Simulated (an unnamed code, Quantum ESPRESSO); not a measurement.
# Conductance against width: vacuum gaps between two Cu(100) faces, part 2 of 4

Wanted: T at the Fermi level along a series, and its decay constant, for vacuum gaps between two Cu(100) faces.

Quantum ESPRESSO 7.5; plane-wave DFT, PBE, PseudoDojo norm-conserving pseudopotentials; cross-check by the unnamed code with PAW datasets.

So far. Step 2 (Ground state, 4.5 Å): The run needed 11 iterations to bring the estimated error under 1e-07 Ry; the largest force on any atom, held or free, is 0.27 eV/Å.

In doubt: a PseudoDojo file used here is known to give poor structures and forces, which bears on pressures, cells, forces and phonons.

## Step 3: Transmission with pwcond.x, 4.5 Å

Level of this step: transmission by pwcond, lead and junction from one cell; plane-wave DFT, PBE, PseudoDojo norm-conserving pseudopotentials (Quantum ESPRESSO).

prefixt takes both regions from one run: the lead from 0 to bdl, the scattering region from bdl to bds (units of alat). ikind = 1 puts the same lead on both sides. The program's T_tot counts both spins in a run without spin; the tables below give T per spin.

j0.cond.in

```
&inputcond
  outdir = './out'
  prefixt = 'j0.scf'
  tran_file = 'j0.cond.dat'
  bdl = 2.8284271247
  bds = 9.5265155355
  ikind = 1
  ewind = 4.0
  epsproj = 1e-05
  nz1 = 7
  energy0 = 0.4
  denergy = -0.4
/
15
  0.00000000 0.00000000 0.01562500
  0.00000000 0.12500000 0.06250000
  0.00000000 0.25000000 0.06250000
  0.00000000 0.37500000 0.06250000
  0.00000000 0.50000000 0.03125000
  0.12500000 0.12500000 0.06250000
  0.12500000 0.25000000 0.12500000
  0.12500000 0.37500000 0.12500000
  0.12500000 0.50000000 0.06250000
  0.25000000 0.25000000 0.06250000
  0.25000000 0.37500000 0.12500000
  0.25000000 0.50000000 0.06250000
  0.37500000 0.37500000 0.06250000
  0.37500000 0.50000000 0.06250000
  0.50000000 0.50000000 0.01562500
3
```

Launch:

```console
OMP_NUM_THREADS=1 mpirun -n 8 pwcond.x -in j0.cond.in > j0.cond.out
```

The program printed:

```text
[banner, memory and clock lines left out]
Program PWCOND v.7.5 starts

          URL

     ./out/j0.scf.save/

     IMPORTANT: XC functional enforced from input :
     Exchange-correlation= PBE
                           (   1   4   3   4   0   0   0)
     Any further DFT definition will be discarded
     Please, verify this is what you really want

     Reading collected, re-writing distributed wavefunctions

===== INPUT FILE containing all the regions =====

     GEOMETRY:

     lattice parameter (alat)  =       4.8639  a.u.
     the volume                =    1096.2001 (a.u.)^3
     the cross section         =      23.6576 (a.u.)^2
     l of the unit cell        =       9.5265 (alat)
     number of atoms/cell      =           12
     number of atomic types    =            1

     crystal axes: (cart. coord. in units of alat)
               a(1) = (  1.0000  0.0000  0.0000 )
               a(2) = (  0.0000  1.0000  0.0000 )
               a(3) = (  0.0000  0.0000  9.5265 )

   Cartesian axes

     site n.     atom                  positions (alat units)
          1        Cu     tau(  1)=(  0.0000  0.0000  9.5265  )
          2        Cu     tau(  2)=(  0.5000  0.5000  0.7071  )
          3        Cu     tau(  3)=(  0.0000  0.0000  1.4142  )
          4        Cu     tau(  4)=(  0.5000  0.5000  2.1213  )
          5        Cu     tau(  5)=(  0.0000  0.0000  2.8284  )
          6        Cu     tau(  6)=(  0.5000  0.5000  3.5355  )
          7        Cu     tau(  7)=(  0.0000  0.0000  5.2839  )
          8        Cu     tau(  8)=(  0.5000  0.5000  5.9910  )
          9        Cu     tau(  9)=(  0.0000  0.0000  6.6981  )
         10        Cu     tau( 10)=(  0.5000  0.5000  7.4052  )
         11        Cu     tau( 11)=(  0.0000  0.0000  8.1123  )
         12        Cu     tau( 12)=(  0.5000  0.5000  8.8194  )

     nr1s                      =           30
     nr2s                      =           30
     nr3s                      =          288
     nr1sx                     =           30
     nr2sx                     =           30
     nr3sx                     =          288
     nr1                       =           30
     nr2                       =           30
     nr3                       =          288
     nr1x                      =           30
     nr2x                      =           30
     nr3x                      =          288

 _______________________________
  Radii of nonlocal spheres:

     type       ibeta     ang. mom.          radius (alat units)
       Cu         1         0                    0.2405
       Cu         2         0                    0.2591
       Cu         3         1                    0.2940
       Cu         4         1                    0.3002
       Cu         5         2                    0.3598
       Cu         6         2                    0.3639
----- General information -----

--- T calc. with identical leads (ikind=1) ---

     nrx                       =           30
     nry                       =           30
     nz1                       =            7

     energy0               =         4.0E-01
     denergy               =        -4.0E-01
     nenergy               =          3
     ecut2d                =         8.4E+01
     ewind                 =         4.0E+00
     epsproj               =         1.0E-05

     number of k_|| points=   15
                       cryst. coord.
        k(    1) = (   0.0000000   0.0000000), wk =   0.0156250
        k(    2) = (   0.0000000   0.1250000), wk =   0.0625000
        k(    3) = (   0.0000000   0.2500000), wk =   0.0625000
        k(    4) = (   0.0000000   0.3750000), wk =   0.0625000
        k(    5) = (   0.0000000   0.5000000), wk =   0.0312500
        k(    6) = (   0.1250000   0.1250000), wk =   0.0625000
        k(    7) = (   0.1250000   0.2500000), wk =   0.1250000
        k(    8) = (   0.1250000   0.3750000), wk =   0.1250000
        k(    9) = (   0.1250000   0.5000000), wk =   0.0625000
        k(   10) = (   0.2500000   0.2500000), wk =   0.0625000
        k(   11) = (   0.2500000   0.3750000), wk =   0.1250000
        k(   12) = (   0.2500000   0.5000000), wk =   0.0625000
        k(   13) = (   0.3750000   0.3750000), wk =   0.0625000
        k(   14) = (   0.3750000   0.5000000), wk =   0.0625000
        k(   15) = (   0.5000000   0.5000000), wk =   0.0156250
----- Information about left/right lead -----

     nocros                   =           18
     noins                    =           54
     norb                     =           90
     norbf                    =          162
     nrz                      =           86

      iorb      type   ibeta   ang. mom.   m       position (alat)
        1        1       1        0        1   taunew(   1)=(  0.0000  0.0000  0.0000)
        2        1       2        0        1   taunew(   2)=(  0.0000  0.0000  0.0000)
        3        1       3        1        1   taunew(   3)=(  0.0000  0.0000  0.0000)
        4        1       3        1        2   taunew(   4)=(  0.0000  0.0000  0.0000)
        5        1       3        1        3   taunew(   5)=(  0.0000  0.0000  0.0000)
        6        1       4        1        1   taunew(   6)=(  0.0000  0.0000  0.0000)
        7        1       4        1        2   taunew(   7)=(  0.0000  0.0000  0.0000)
        8        1       4        1        3   taunew(   8)=(  0.0000  0.0000  0.0000)
        9        1       5        2        1   taunew(   9)=(  0.0000  0.0000  0.0000)
       10        1       5        2        2   taunew(  10)=(  0.0000  0.0000  0.0000)
       11        1       5        2        3   taunew(  11)=(  0.0000  0.0000  0.0000)
       12        1       5        2        4   taunew(  12)=(  0.0000  0.0000  0.0000)
       13        1       5        2        5   taunew(  13)=(  0.0000  0.0000  0.0000)
       14        1       6        2        1   taunew(  14)=(  0.0000  0.0000  0.0000)
       15        1       6        2        2   taunew(  15)=(  0.0000  0.0000  0.0000)
       16        1       6        2        3   taunew(  16)=(  0.0000  0.0000  0.0000)
       17        1       6        2        4   taunew(  17)=(  0.0000  0.0000  0.0000)
       18        1       6        2        5   taunew(  18)=(  0.0000  0.0000  0.0000)
       19        1       1        0        1   taunew(  19)=(  0.5000  0.5000  0.7071)
       20        1       2        0        1   taunew(  20)=(  0.5000  0.5000  0.7071)
       21        1       3        1        1   taunew(  21)=(  0.5000  0.5000  0.7071)
       22        1       3        1        2   taunew(  22)=(  0.5000  0.5000  0.7071)
       23        1       3        1        3   taunew(  23)=(  0.5000  0.5000  0.7071)
[...]
110        1       2        0        1   taunew( 110)=(  0.0000  0.0000  5.2839)
      111        1       3        1        1   taunew( 111)=(  0.0000  0.0000  5.2839)
      112        1       3        1        2   taunew( 112)=(  0.0000  0.0000  5.2839)
      113        1       3        1        3   taunew( 113)=(  0.0000  0.0000  5.2839)
      114        1       4        1        1   taunew( 114)=(  0.0000  0.0000  5.2839)
      115        1       4        1        2   taunew( 115)=(  0.0000  0.0000  5.2839)
      116        1       4        1        3   taunew( 116)=(  0.0000  0.0000  5.2839)
      117        1       5        2        1   taunew( 117)=(  0.0000  0.0000  5.2839)
      118        1       5        2        2   taunew( 118)=(  0.0000  0.0000  5.2839)
      119        1       5        2        3   taunew( 119)=(  0.0000  0.0000  5.2839)
      120        1       5        2        4   taunew( 120)=(  0.0000  0.0000  5.2839)
      121        1       5        2        5   taunew( 121)=(  0.0000  0.0000  5.2839)
      122        1       6        2        1   taunew( 122)=(  0.0000  0.0000  5.2839)
      123        1       6        2        2   taunew( 123)=(  0.0000  0.0000  5.2839)
      124        1       6        2        3   taunew( 124)=(  0.0000  0.0000  5.2839)
      125        1       6        2        4   taunew( 125)=(  0.0000  0.0000  5.2839)
      126        1       6        2        5   taunew( 126)=(  0.0000  0.0000  5.2839)
      127        1       1        0        1   taunew( 127)=(  0.5000  0.5000  5.9910)
      128        1       2        0        1   taunew( 128)=(  0.5000  0.5000  5.9910)
      129        1       3        1        1   taunew( 129)=(  0.5000  0.5000  5.9910)
      130        1       3        1        2   taunew( 130)=(  0.5000  0.5000  5.9910)
      131        1       3        1        3   taunew( 131)=(  0.5000  0.5000  5.9910)
      132        1       4        1        1   taunew( 132)=(  0.5000  0.5000  5.9910)
      133        1       4        1        2   taunew( 133)=(  0.5000  0.5000  5.9910)
      134        1       4        1        3   taunew( 134)=(  0.5000  0.5000  5.9910)
      135        1       5        2        1   taunew( 135)=(  0.5000  0.5000  5.9910)
      136        1       5        2        2   taunew( 136)=(  0.5000  0.5000  5.9910)
      137        1       5        2        3   taunew( 137)=(  0.5000  0.5000  5.9910)
      138        1       5        2        4   taunew( 138)=(  0.5000  0.5000  5.9910)
      139        1       5        2        5   taunew( 139)=(  0.5000  0.5000  5.9910)
      140        1       6        2        1   taunew( 140)=(  0.5000  0.5000  5.9910)
      141        1       6        2        2   taunew( 141)=(  0.5000  0.5000  5.9910)
      142        1       6        2        3   taunew( 142)=(  0.5000  0.5000  5.9910)
      143        1       6        2        4   taunew( 143)=(  0.5000  0.5000  5.9910)
      144        1       6        2        5   taunew( 144)=(  0.5000  0.5000  5.9910)
      145        1       1        0        1   taunew( 145)=(  0.0000  0.0000  6.6981)
      146        1       2        0        1   taunew( 146)=(  0.0000  0.0000  6.6981)
      147        1       3        1        1   taunew( 147)=(  0.0000  0.0000  6.6981)
      148        1       3        1        2   taunew( 148)=(  0.0000  0.0000  6.6981)
      149        1       3        1        3   taunew( 149)=(  0.0000  0.0000  6.6981)
      150        1       4        1        1   taunew( 150)=(  0.0000  0.0000  6.6981)
      151        1       4        1        2   taunew( 151)=(  0.0000  0.0000  6.6981)
      152        1       4        1        3   taunew( 152)=(  0.0000  0.0000  6.6981)
      153        1       5        2        1   taunew( 153)=(  0.0000  0.0000  6.6981)
      154        1       5        2        2   taunew( 154)=(  0.0000  0.0000  6.6981)
      155        1       5        2        3   taunew( 155)=(  0.0000  0.0000  6.6981)
      156        1       5        2        4   taunew( 156)=(  0.0000  0.0000  6.6981)
      157        1       5        2        5   taunew( 157)=(  0.0000  0.0000  6.6981)
      158        1       6        2        1   taunew( 158)=(  0.0000  0.0000  6.6981)
      159        1       6        2        2   taunew( 159)=(  0.0000  0.0000  6.6981)
      160        1       6        2        3   taunew( 160)=(  0.0000  0.0000  6.6981)
      161        1       6        2        4   taunew( 161)=(  0.0000  0.0000  6.6981)
      162        1       6        2        5   taunew( 162)=(  0.0000  0.0000  6.6981)
 ngper, shell number =          161          25
 ngper, n2d =          161          63
---  E-Ef =    0.4000000  k =    0.0000000   0.0000000
---  ie =          1  ik =          1
 Nchannels of the left tip =            1
 Right moving states:
   k1(2pi/a)   k2(2pi/a)   E-Ef (eV)
  -0.2428296   0.0000000   0.4000000
 Left moving states:
   k1(2pi/a)   k2(2pi/a)   E-Ef (eV)
   0.2428296   0.0000000   0.4000000

 to transmit
 Band j to band i transmissions and reflections:
    j         i     |T_ij|^2    |R_ij|^2

    1 -->     1     0.92644     0.07356
   Total T_j, R_j =    0.92644  0.07356

E-Ef(ev), T(x2 spins) =    0.4000000   1.8528761
---  E-Ef =    0.0000000  k =    0.0000000   0.0000000
---  ie =          2  ik =          1
 Nchannels of the left tip =            1
 Right moving states:
   k1(2pi/a)   k2(2pi/a)   E-Ef (eV)
  -0.3034875   0.0000000   0.0000000
 Left moving states:
   k1(2pi/a)   k2(2pi/a)   E-Ef (eV)
   0.3034875   0.0000000   0.0000000

 to transmit
 Band j to band i transmissions and reflections:
    j         i     |T_ij|^2    |R_ij|^2

    1 -->     1     0.75737     0.24263
   Total T_j, R_j =    0.75737  0.24263

E-Ef(ev), T(x2 spins) =    0.0000000   1.5147386
---  E-Ef =   -0.4000000  k =    0.0000000   0.0000000
---  ie =          3  ik =          1
 Nchannels of the left tip =            1
 Right moving states:
   k1(2pi/a)   k2(2pi/a)   E-Ef (eV)
  -0.3628693   0.0000000  -0.4000000
 Left moving states:
   k1(2pi/a)   k2(2pi/a)   E-Ef (eV)
   0.3628693   0.0000000  -0.4000000

 to transmit
 Band j to band i transmissions and reflections:
    j         i     |T_ij|^2    |R_ij|^2

    1 -->     1     0.59322     0.40678
   Total T_j, R_j =    0.59322  0.40678

E-Ef(ev), T(x2 spins) =   -0.4000000   1.1864497
 ngper, shell number =          156          78
 ngper, n2d =          156          62
[... further energies and points left out ...]
---  E-Ef =    0.4000000  k =    0.5000000   0.5000000
---  ie =          1  ik =         15
 Nchannels of the left tip =            0
 Right moving states:
   k1(2pi/a)   k2(2pi/a)   E-Ef (eV)
 Left moving states:
   k1(2pi/a)   k2(2pi/a)   E-Ef (eV)

 to transmit
          E-Ef(ev), T =    0.4000000   0.0000000
---  E-Ef =    0.0000000  k =    0.5000000   0.5000000
---  ie =          2  ik =         15
 Nchannels of the left tip =            0
 Right moving states:
   k1(2pi/a)   k2(2pi/a)   E-Ef (eV)
 Left moving states:
   k1(2pi/a)   k2(2pi/a)   E-Ef (eV)

 to transmit
          E-Ef(ev), T =    0.0000000   0.0000000
---  E-Ef =   -0.4000000  k =    0.5000000   0.5000000
---  ie =          3  ik =         15
 Nchannels of the left tip =            0
 Right moving states:
   k1(2pi/a)   k2(2pi/a)   E-Ef (eV)
 Left moving states:
   k1(2pi/a)   k2(2pi/a)   E-Ef (eV)

 to transmit
          E-Ef(ev), T =   -0.4000000   0.0000000
   T_tot     0.40000      0.25365E+00
   T_tot     0.00000      0.19908E+00
   T_tot    -0.40000      0.16035E+00

Note: The following floating-point exceptions are signalling: IEEE_UNDERFLOW_FLAG
Note: The following floating-point exceptions are signalling: IEEE_UNDERFLOW_FLAG
Note: The following floating-point exceptions are signalling: IEEE_UNDERFLOW_FLAG
Note: The following floating-point exceptions are signalling: IEEE_UNDERFLOW_FLAG
Note: The following floating-point exceptions are signalling: IEEE_UNDERFLOW_FLAG
Note: The following floating-point exceptions are signalling: IEEE_UNDERFLOW_FLAG
Note: The following floating-point exceptions are signalling: IEEE_UNDERFLOW_FLAG
Note: The following floating-point exceptions are signalling: IEEE_UNDERFLOW_FLAG
```

Numbers from this step:

| Quantity | Value |
| --- | --- |
| lead channels at the Fermi level, one spin | 0.8906 |
| transmission at the Fermi level, one spin | 0.09954 |
| conductance | 0.09954 G₀ |

Per spin; mean over the k mesh across the current. Table of open channels, zone mean by energy, zero at the Fermi level:

```
energy (eV)  open channels, zone mean
     -0.400                     0.828
      0.000                     0.891
      0.400                     0.891
```

Per spin; mean over the k mesh across the current. Transmission, zone mean against energy, zero at the Fermi level:

```
energy (eV)  transmission, zone mean
     -0.400                   0.0802
      0.000                   0.0995
      0.400                    0.127
```

At 0.000 eV; k in fractions of b1, b2. Transmission by k point:

```
   k1     k2   weight         t  channels
    0      0  0.01562    0.7574         1
    0  0.125   0.0625    0.4414         1
    0   0.25   0.0625    0.1744         1
    0  0.375   0.0625   0.06194         1
    0    0.5  0.03125         0         0
0.125  0.125   0.0625     0.294         1
0.125   0.25    0.125    0.1244         1
0.125  0.375    0.125    0.0439         1
0.125    0.5   0.0625   3.24e-4         2
 0.25   0.25   0.0625   0.05724         1
 0.25  0.375    0.125   0.01694         1
 0.25    0.5   0.0625         0         0
0.375  0.375   0.0625  0.003426         1
0.375    0.5   0.0625         0         0
  0.5    0.5  0.01562         0         0
```

(Continued in part 3 of 4.)

[Logs are printed without paths, hosts, clocks, repeated set-up lines and the standing remarks that a program may print on its own settings, such as how far it seeks lower states.]

[Hosts, paths, dates, database ids (printed as entryN), source tags and the programs' standing remarks are cut or masked in the printed files.]

[Maps of the electrostatic potential energy from the unnamed code leave out the sawtooth potential of an applied field or a dipole correction, so their vacuum need not be flat; planar profiles and work functions include it.]
